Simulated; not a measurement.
# honeycomb GeSe bilayer, like faces together: dipole of the cell against applied field, fitted and tested on a withheld row

System: honeycomb GeSe bilayer, like faces together, 2 Se and 2 Ge in the cell. Cell as run: a = 3.715, b = 3.715, c = 23.406 Å, angles 90.0, 90.0, 120.0°, 4 atoms. From the study “Honeycomb GeSe bilayer (like faces together) in a perpendicular field”.

Method: plane-wave DFT, PBE-D3(BJ), built-in PAW; response to a field along the normal, atoms held. The program's warnings: xc potential rough in thin density. Semilocal functionals give gaps that are too small, and excitons are not included. The field series itself is without spin-orbit coupling.

The table, with one value held back:

| applied field (V/Å) | dipole of the cell (e·Å) |
| --- | --- |
| -0.25 | -0.1359 |
| -0.03 | -0.0266 |
| 0 | -0.0118 |
| 0.03 | 0.0031 |
| 0.15 | ? |
| 0.25 | 0.1124 |

**Question.** Choose a law, fit it, and give the withheld dipole of the cell (applied field = 0.15 V/Å).

**Law.** In a weak field the induced dipole is proportional to the field, so the points should lie on a straight line whose intercept is the permanent dipole. In symbols, p = c0 + c1 F, with dipole of the cell in e·Å.

**Fit.** Least squares on 5 rows: the means are 0 for F and -0.01176 for the value; the sums about the means are Sxx = 0.1268 and Sxy = 0.062966. So c1 = Sxy/Sxx = 0.496577 and c0 = -0.01176 − c1 × 0 = -0.01176.

| applied field (V/Å) | computed | fit | computed − fit |
| --- | --- | --- | --- |
| -0.25 | -0.1359 | -0.13590 | 0.00000 |
| -0.03 | -0.0266 | -0.02666 | 0.00006 |
| 0 | -0.0118 | -0.01176 | -0.00004 |
| 0.03 | 0.0031 | 0.00314 | -0.00004 |
| 0.25 | 0.1124 | 0.11238 | 0.00002 |

The slope, 0.497 e Å²/V, is the response of the cell; times 14.40 eV Å it is a polarisability volume α of 7.15 Å³. Over the cell's area of 11.95 Å², 4πα/A = 7.52 Å, which in a slab model is d (1 − 1/ε).

**Prediction.** At applied field = 0.15 V/Å the law predicts 0.06273 e·Å. The computed value is 0.0627 e·Å, within one unit of its last digit of the prediction. The row lies between fitted rows, so this is an interpolation. The miss is of the size of the rounding of the printed values.

Measured cost of this study's runs, whether or not they are used above (PBE-D3(BJ), GeSe, 4 atoms, k-mesh 18×18×1, cutoff 420 eV), all on 4 threads of Arm Neoverse V1, shared host:

| run | runs | wall time |
| --- | --- | --- |
| SCF, bands and DOS | 2 | 23 to 26 s each |
| SCF and bands | 4 | 19 s each |

[Hosts, paths, dates, database ids (printed as entryN), source tags and the programs' standing remarks are cut or masked in the printed files.]

[Maps of the electrostatic potential energy from the program leave out the sawtooth potential of an applied field or a dipole correction, so their vacuum need not be flat; planar profiles and work functions include it.]
